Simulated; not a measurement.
# What other settings do to the phonons of SiCl3 (built on the sites of a database entry of SnI3)

Which inputs matter for the phonons of SiCl3 (built on the sites of a database entry of SnI3), and which break the run?

Calculated with an electronic-structure code; DFT PBE, scalar-relativistic, plane waves, norm-conserving pseudopotentials.

The structure was built from a prototype and need not be the compound's stable phase.

## Step 1: Starting point

It takes space group Pm-3m (No. 221, cubic). The conventional cell has a = 4.735 Å, b = 4.735 Å, c = 4.735 Å, α = 90.00°, β = 90.00°, γ = 90.00°. Nearest to Si lie 6 Cl at 2.37 Å. Nearest to Cl lie 2 Si at 2.37 Å. Farther neighbours and most contacts between anions are not listed.

## Step 2: Linear response at the zone centre

The cell comes from relaxations at this level that are not shown. The zone centre comes first: it holds the modes that light can see, as far as symmetry allows. No field response is asked, since the mesh shows no gap.

input.yaml reads:

```yaml
crystal:
  lattice:
    - [4.7349396865, 0.0, 0.0]
    - [0.0, 4.7349396865, 0.0]
    - [0.0, 0.0, 4.7349396865]
  atoms:
    - { symbol: Si, position: [0.0, 0.0, 0.0] }
    - { symbol: Cl, position: [0.5, 0.0, 0.0] }
    - { symbol: Cl, position: [0.0, 0.0, 0.5] }
    - { symbol: Cl, position: [0.0, 0.5, 0.0] }
kpoints:
  mp_grid: { grid: [10, 10, 10] }
hamiltonian:
  xc: pbe
  pseudopotentials: { kind: nc }
scf:
  occupations: { method: methfessel_paxton, width: 0.2 }
output:
  eigenvalues: true
phonons:
  method: dfpt
```

On the command line:

```bash
$ dft run input.yaml --threads 4 --pin off --max-ram 14336MiB --backend cpu --events-out ev --progress --plain --runs-dir out
```

Numbers of over 12 decimals in the logs are rounded to 6 here.

Log:

```text
zone centre: on kpoints.mp_grid the ground state, and the responses unless they are solved on pairs of k-points, stand on 216 of the mesh's 1000 k-points, reduced under 8 symmetry operations, with k and −k counted as one. Each operation leaves every solved displacement unchanged or reverses it
Engine: dft, aarch64-unknown-linux-gnu
Pseudopotentials: kind: nc
Pseudopotential: Si, nc, valence charge 4, recommended cutoff 489.804952 eV (normal), Si.nc.paw
Pseudopotential: Cl, nc, valence charge 7, recommended cutoff 789.130201 eV (normal), Cl.nc.paw (PseudoDojo's, or run here from an input of PseudoDojo's: the run reads no file of this project's for it)
Functional definition: PBE
  parameter kappa = 0.804
  parameter beta = 0.066725
  exchange = pbe_x(kappa = kappa, mu = beta*pi^2/3)
  correlation = pbe_c(beta = beta)
Crystal: 4 atoms, lattice volume = 106.156 Å³
Basis set: ecut = 789.130201 eV, 5377 PW (Γ), exchange–correlation on 90×90×90 points (8 copies of the dense FFT grid, shifted against one another)
Bands: 17, of which v1, the nominal top of the filled ones, is band 13 counted from 1 (12 counted from 0)
Symmetry: 48 space group operations
k-points: 216 of 1000 (irreducible under 8 space group operations)
Non-local potential: Si, projectors of the file, l = 0: 2, l = 1: 2, l = 2: 2
Non-local potential: Cl, projectors of the file, l = 0: 2, l = 1: 2, l = 2: 2
Initial density: superposition of atomic densities (chi_scale 0.1, normalization cell, long waves kept (reshape's long-wave potential 0.02 eV rms))
Initial wavefunctions: pseudopotential atomic-orbital guess
Functional: x = pbe(κ = 0.804, μ = 0.219515), c = pbe(β = 0.066725)
SCF iter   1: F=—  HF=-1456.343186 eV  |F-HF|=—  |Δ(HF+E_count)|=         —  Δρ=2.06e-2  dr2=4.44e-1  ethr=3.10e-3  ⟨swp⟩=9.1  Hψ=25764  notcnv=0
preconditioner: auto → Resta (q_TF=auto, 2.144 Å⁻¹)  ε∞=3.4  [insulator: Δε(μ)=0.178 eV  Ē_g=11.630 eV  σ=0.200 eV  W_gap=0.51  n_scr=18 (ndim 8)  ℏωp=18.0 eV  f_vac=0.143  D(μ)=0.53/eV (n_scr^D=0)  ε∞_Penn≈3.4]
SCF iter   2: F=—  HF=-1456.248532 eV  |F-HF|=—  |Δ(HF+E_count)|=   9.47e-2  S|Δr|=    0.00e0  Δρ=1.01e-2  dr2=6.68e-2  ethr=1.77e-3  ⟨swp⟩=2.9  Hψ=7262  notcnv=0
preconditioner: auto → none  [metal: Δε(μ)=0.064 eV  Ē_g=11.456 eV  σ=0.200 eV  W_gap=0.26  n_scr=18 (ndim 8)  ℏωp=18.0 eV  f_vac=0.152  D(μ)=0.55/eV (n_scr^D=0)]
SCF iter   3: F=—  HF=-1456.247328 eV  |F-HF|=—  |Δ(HF+E_count)|=   1.20e-3  S|Δr|=    0.00e0  Δρ=2.00e-3  dr2=3.44e-3  ethr=2.67e-4  ⟨swp⟩=2.4  Hψ=6092  notcnv=0
SCF iter   4: F=—  HF=-1456.247741 eV  |F-HF|=—  |Δ(HF+E_count)|=   4.12e-4  S|Δr|=    0.00e0  Δρ=2.55e-4  dr2=4.12e-5  ethr=1.38e-5  ⟨swp⟩=2.0  Hψ=5888  notcnv=0
SCF iter   5: F=—  HF=-1456.247794 eV  |F-HF|=—  |Δ(HF+E_count)|=   5.33e-5  S|Δr|=    0.00e0  Δρ=6.90e-5  dr2=2.59e-6  ethr=1.65e-7  ⟨swp⟩=2.3  Hψ=6182  notcnv=0
SCF iter   6: F=—  HF=-1456.247772 eV  |F-HF|=—  |Δ(HF+E_count)|=   2.26e-5  S|Δr|=    0.00e0  Δρ=2.94e-6  dr2=6.94e-9  ethr=1.04e-8  ⟨swp⟩=2.2  Hψ=5905  notcnv=0  defer=40
SCF iter   7: F=—  HF=-1456.247772 eV  |F-HF|=—  |Δ(HF+E_count)|=   8.25e-9  S|Δr|=    0.00e0  Δρ=8.42e-7  dr2=7.82e-10  ethr=2.78e-11  ⟨swp⟩=2.8  Hψ=6884  notcnv=0  defer=41
SCF iter   8: F=—  HF=-1456.247772 eV  |F-HF|=—  |Δ(HF+E_count)|=  1.03e-10  S|Δr|=    0.00e0  Δρ=8.97e-8  dr2=1.06e-11  ethr=1.00e-12  ⟨swp⟩=10.1  Hψ=28995  notcnv=0
SCF iter   9: F=-1456.247772 eV  HF=-1456.247772 eV  |F-HF|=4.55e-13  |Δ(HF+E_count)|=  3.41e-12  S|Δr|=    0.00e0  Δρ=1.36e-8  dr2=2.72e-13  ethr=1.00e-12  ⟨swp⟩=6.3  Hψ=17472  notcnv=0
SCF 1 converged in 9 iterations: F = -1456.247772 eV  dr2 = 2.72e-13
DFPT response loops at Γ: preconditioner auto → none (partly filled bands, converged f_vac=0.166); β = 0.50; Broyden in place of MSR1
SCF converged after 9 iterations
Stability not checked: this state was not tested for a lower state beside it, because cold or Methfessel-Paxton smearing, or corrected tetrahedra, fill the levels in a way that the test cannot read (fill_not_monotonic; see scf.lower_state_search)
Free energy (F): -1456.247772 eV
Harris-Foulkes:  -1456.247772 eV  (|F-HF|=4.55e-13)
Internal energy: -1456.251098 eV  (E = F + TS)
E sigma→0 (E₀):  -1456.248603 eV
Entropy (-TS):   0.003326 eV (0.832 meV/atom)
Fermi energy:    2.208242 eV
Step filling:    the computed levels leave a gap of 0.0000 eV = 0.0 smearing widths at the electron count; against every level under it full and every level over it empty, smearing changes F+E_penalty+E_count by +0.645 meV and its σ→0 estimate by -0.186 meV
--- Per-component energies (eV) ---
  E_band       = -104.240889
  E_kinetic    = 495.764640
  E_local      = -1078.907839  (includes V_loc(G=0)·N_el)
  E_nonlocal   = 201.003228
  E_hartree    = 321.116497
  E_xc         = -407.071758
  E_vxc        = -364.333912  (∫ρ·V_xc dr)
  E_ewald      = -988.155865
  E_smearing   = 0.003326  (= −TS)
  E_closure    = -0.000000  (closes the sum)
  Σ components = -1456.247772   (vs F -1456.247772, Δ=0.00e0)
--- Band table (eV; the first three rows and the last of 216) ---
  k-point 0: bands = [... 9 lower, 0.1529, 0.2364, 0.2364, 0.2364, 7.6351, 8.3154, 8.3154, 8.3154]
  k-point 1: bands = [... 9 lower, 0.1330, 0.2171, 0.2171, 0.2708, 7.7575, 8.3358, 8.4505, 8.4505]
  k-point 2: bands = [... 9 lower, 0.0815, 0.2083, 0.2083, 0.4568, 8.0896, 8.3908, 8.6582, 8.8154]
  k-point 215: bands = [... 9 lower, 1.0673, 1.0673, 1.0673, 4.1168, 4.1168, 4.1168, 6.3148, 8.3704]
--- Phonons (Γ-DFPT): 3 representative perturbations + reference, on 216 of 1000 k-points (Σ response iterations 9) ---
  k mesh reduced under 8 symmetry operations, with k and −k counted as one. Each operation leaves every solved displacement unchanged or reverses it
  ASR residual: 2.043e-5 → 0.000e0 eV/Å²; symmetrization residual: 5.941e-6 eV/Å²
  ASR residual per site (eV/Å²): 4.95e-6 2.04e-5 2.04e-5 2.04e-5
  Γ frequencies (cm⁻¹): -258.25 -258.25 -258.25 0.00 0.00 0.00 89.29 89.29 89.29 188.42 188.42 188.42
  non-analytic LO–TO correction: not included (Born effective charges unavailable; polar crystals: no LO–TO splitting at Γ)
```

Run time: 78 s. Hardware: 4 threads of Arm Neoverse V1, shared host; peak memory 3.2 GiB.

The column dr2 measures how far the density is from self-consistency, as an energy; F and HF (Harris–Foulkes) agree once it is small.

Numbers from this step:

| Item | Value |
| --- | --- |
| volume per atom | 26.54 Å³ |
| gap on the k-mesh | 0 eV |
| sum-rule residual before enforcement | 2.04e-5 eV/Å² |
| point group | m-3m |
| highest optical mode at the zone centre (no LO-TO term) | 188.4 cm⁻¹ |
| lowest optical zone-centre mode | -258.2 cm⁻¹ |

Patterns of degenerate modes are one choice out of their space. The modes at Γ (shares of kinetic energy by element, %) (negative means imaginary):

```csv
mode,frequency (cm⁻¹),symmetry,Si %,Cl %
1,-258.2,T1u,76,24
2,-258.2,T1u,76,24
3,-258.2,T1u,76,24
4,0.0,acoustic,21,79
5,0.0,acoustic,21,79
6,0.0,acoustic,21,79
7,89.3,T2u,0,100
8,89.3,T2u,0,100
9,89.3,T2u,0,100
10,188.4,T1u,3,97
11,188.4,T1u,4,96
12,188.4,T1u,3,97
```

Displacements in mode 1 (-258.2 cm⁻¹), the largest set to 1:
```
Si1  0.00  0.28  1.00
Cl2  0.00 -0.05 -0.18
Cl3  0.00 -0.05 -0.44
Cl4  0.00 -0.12 -0.18
```

Displacements in mode 7 (89.3 cm⁻¹), the largest set to 1:
```
Si1  0.00  0.00  0.00
Cl2  0.00 -0.39 -1.00
Cl3  0.01  0.39  0.00
Cl4 -0.01  0.00  1.00
```

Before it was imposed, the acoustic sum rule was missed by 2.0e-5 eV/Å². Small misses are needed for a sound result but don't prove that mesh and cutoff are converged. The lowest optical mode is imaginary, 258.2i cm⁻¹, so the energy falls along it.

## Step 3: Response at finite wavevector

Stability and thermal properties need the whole zone. Linear response on a 2×2×2 q mesh gives force constants as far as a supercell of that size would.

Changes to input.yaml since step 2:

```diff
@@ -21 +21,8 @@
   method: dfpt
+  qmesh: [2, 2, 2]
+  temperatures: { t_max: 1000, t_step: 50 }
+  qpath:
+    path:
+      - [[0.0, 0.0, 0.0], [0.0, 0.5, 0.0], [0.5, 0.5, 0.0], [0.0, 0.0, 0.0], [0.5, 0.5, 0.5], [0.0, 0.5, 0.0]]
+      - [[0.5, 0.5, 0.5], [0.5, 0.5, 0.0]]
+    npoints: 10
```

Log:

```text
[...]
Crystal: 4 atoms, lattice volume = 106.156 Å³
Basis set: ecut = 789.130201 eV, 5377 PW (Γ), exchange–correlation on 90×90×90 points (8 copies of the dense FFT grid, shifted against one another)
Bands: 17, of which v1, the nominal top of the filled ones, is band 13 counted from 1 (12 counted from 0)
Symmetry: 48 space group operations
k-points: 56 of 1000
[...]
SCF iter   1: F=—  HF=-1456.343293 eV  |F-HF|=—  |Δ(HF+E_count)|=         —  Δρ=2.07e-2  dr2=4.44e-1  ethr=3.10e-3  ⟨swp⟩=8.9  Hψ=6651  notcnv=0
[...]
SCF iter   9: F=-1456.247772 eV  HF=-1456.247772 eV  |F-HF|=2.27e-13  |Δ(HF+E_count)|=  4.55e-13  S|Δr|=    0.00e0  Δρ=1.73e-8  dr2=4.22e-13  ethr=1.00e-12  ⟨swp⟩=10.4  Hψ=6122  notcnv=0
SCF 1 converged in 9 iterations: F = -1456.247772 eV  dr2 = 4.22e-13
phonons: the bands overlap, so this run is a metal and interpolates without the dipole-dipole term. If the crystal is really an insulator or semiconductor, its LO-TO splitting is missing
NSCF: frozen V_eff on 56 k-points
WARN: eigensolver did not converge in 4 slots of this pass, the one above among them; of largest residual over every band (k=25): 1 band(s) unlocked (lowest unlocked band 16, counted from 0; max residual 5.93e-2 eV among the unlocked bands, 5.93e-2 eV over every band); of lowest unlocked band (k=5): band 16
[...]
DFPT response loops at q = (0, 0, 0) (fractional): preconditioner auto → none (partly filled bands, converged f_vac=0.166); β = 0.50; Broyden in place of MSR1
[...]
SCF converged after 9 iterations
[...]
Free energy (F): -1456.247772 eV
[...]
Internal energy: -1456.251098 eV  (E = F + TS)
E sigma→0 (E₀):  -1456.248603 eV
Entropy (-TS):   0.003326 eV (0.832 meV/atom)
Fermi energy:    2.208242 eV
[...]
--- Band table (eV; the first three rows and the last of 56) ---
  k-point 0: bands = [... 9 lower, 0.1529, 0.2364, 0.2364, 0.2364, 7.6351, 8.3154, 8.3154, 8.3154]
  k-point 1: bands = [... 9 lower, 0.1330, 0.2171, 0.2171, 0.2708, 7.7575, 8.3358, 8.4505, 8.4505]
  k-point 2: bands = [... 9 lower, 0.0815, 0.2083, 0.2083, 0.4568, 8.0896, 8.3908, 8.6582, 8.8154]
  k-point 55: bands = [... 9 lower, 1.0673, 1.0673, 1.0673, 4.1168, 4.1168, 4.1168, 6.3148, 8.3704]
--- Phonons (Γ-DFPT): 3 representative perturbations + reference (Σ response iterations 7) ---
  ASR residual: 4.292e-5 → 0.000e0 eV/Å²; symmetrization residual: 1.095e-6 eV/Å²
  ASR residual per site (eV/Å²): 4.29e-5 2.37e-5 2.37e-5 2.37e-5
[...]
--- Phonons (arbitrary-q DFPT): 4 irreducible q on the 2×2×2 mesh ---
  q = [0.0000, 0.0000, 0.0000] (star 1, of the zone-centre solve; hermiticity 4.31e-7, symmetrization 1.07e-14): -258.25 -258.25 -258.25 -0.00 0.00 0.00 89.29 89.29 89.29 188.42 188.42 188.42
  q = [0.0000, 0.0000, -0.5000] (star 3, 7 solved perturbations in 1332 linear systems a pass and spin channel, the states on 216 of 1000 k-point pairs; hermiticity 3.23e-7, symmetrization 4.34e-14, the responses' own estimated error 7.6e-5 eV/Å²): -252.59 -252.59 63.09 63.69 63.69 101.89 101.89 111.54 127.77 176.81 176.81 300.35
[...]
sum rule: each row above includes the acoustic sum rule's correction from the zone centre's row sums; it moved no ω² by more than (0.64 cm⁻¹)²
  mesh force constants: q→R imaginary residual 8.37e-47; ASR residual 4.292e-5 → 0.000e0 eV/Å²; symmetrization residual 7.994e-15 eV/Å²
  interpolated dispersion: 62 rows × 12 modes
  density of states and harmonic sums: on the 14×14×14 q-mesh, interpolated from the force constants of a 2×2×2 supercell (no non-analytic term)
  largest difference from the sums on the solved wave vectors: F 4.73e-2 eV, S 4.92e-5 and C_V 1.10e-5 eV/K
  zero-point energy: 0.080869 eV/cell   skipped modes (ω ≤ 0): 336, of them read as no rigid motion or as one in doubt: 333 (2.722e0 modes/cell left out, lowest -258.25 cm⁻¹)   left out of the sums: 2.27e-1 of the cell's modes: C_V's classical limit lies that fraction below 3 k_B per atom; for a crystal, a wire or a layer, F and S can be off by more, and a phonons.interpolated_qmesh denser along its periods is the remedy for the sampling
```

It took 4.6 min on 4 threads; peak memory 2.2 GiB; 18 min of CPU time.

This step gave:

| Quantity | Value |
| --- | --- |
| sum-rule residual before enforcement | 4.29e-5 eV/Å² |
| lowest frequency on the path | -258.2 cm⁻¹ |
| highest frequency on the path or at a solved wavevector | 327.3 cm⁻¹ |
| lowest mode on the q mesh (acoustic modes at Γ apart) | -258.2 cm⁻¹ |

Frequencies (cm⁻¹) solved at each irreducible wavevector; negative means imaginary. Frequencies by wavevector, by row:

```csv
q in reciprocal lattice units,star,mode 1,mode 2,mode 3,mode 4,mode 10,mode 11,mode 12
0 0 0,1,-258.2,-258.2,-258.2,0,188.4,188.4,188.4
0 0 -0.5,3,-252.6,-252.6,63.1,63.7,176.8,176.8,300.4
0 -0.5 -0.5,3,-247.3,-48.1,43,96.9,162.3,318.7,318.7
-0.5 -0.5 -0.5,1,-241.3,-49.7,-49.7,-49.7,327.3,327.3,327.3
```

Symmetry leaves 4 wavevectors to solve. The lowest mode among them, the acoustic zeros apart, lies at Γ and is imaginary, 258.2i cm⁻¹, so the energy falls along it.

[end of part 1 of 2]

[Logs are printed without paths, hosts, clocks, repeated set-up lines and the standing remarks that a program may print on its own settings, such as how far it seeks lower states.]

[Hosts, paths, dates, database ids (printed as entryN), source tags and the programs' standing remarks are cut or masked in the printed files.]
